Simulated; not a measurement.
Some values are withheld and marked by numbers in brackets.

```xyz
5
Lattice="2.553 0.000 0.000 0.000 2.553 0.000 0.000 0.000 25.220" Properties=species:S:1:pos:R:3 subject="How Cu(100) screens a field" method="plane-wave DFT, r2SCAN, built-in PAW (and 1 further level or step)" program="unnamed code" settings_of_one_run="cutoff 500 eV, 20×20×1 k-mesh, Fermi-Dirac occupations, smearing width 0.1 eV, metal Cu, face 100, 5 layers" cost="10 runs, 19 min in all on 4 threads of Arm Neoverse N1, shared host (the runs of this entry)" notes="The program’s warnings: xc potential rough in thin density. The atoms are held at bulk positions with the tabulated experimental lattice constant." work_function="4.51 eV" image_plane_upper_face="[1]" induced_electrons_on_the_upper_face_over_eps_0e="-0.991" equivalent_conductor_thickness_p_eps_0ae="10.3 Å"
Cu    0.000    0.000    9.000
Cu    1.276    1.276   10.805
Cu    0.000    0.000   12.610
Cu    1.276    1.276   14.415
Cu    0.000    0.000   16.220
```

**Question.** What are the withheld values?

[1] image plane, upper face (Cu(100)): 1.60 Å. The induced charge has its centre 1.60 Å outside the outermost atoms; this is the plane from which a capacitor's gap or an image potential counts.

[Logs are printed without paths, hosts, clocks, repeated set-up lines and the standing remarks that a program may print on its own settings, such as how far it seeks lower states.]

[Hosts, paths, dates, database ids (printed as entryN), source tags and the programs' standing remarks are cut or masked in the printed files.]

[Maps of the electrostatic potential energy from the program leave out the sawtooth potential of an applied field or a dipole correction, so their vacuum need not be flat; planar profiles and work functions include it.]
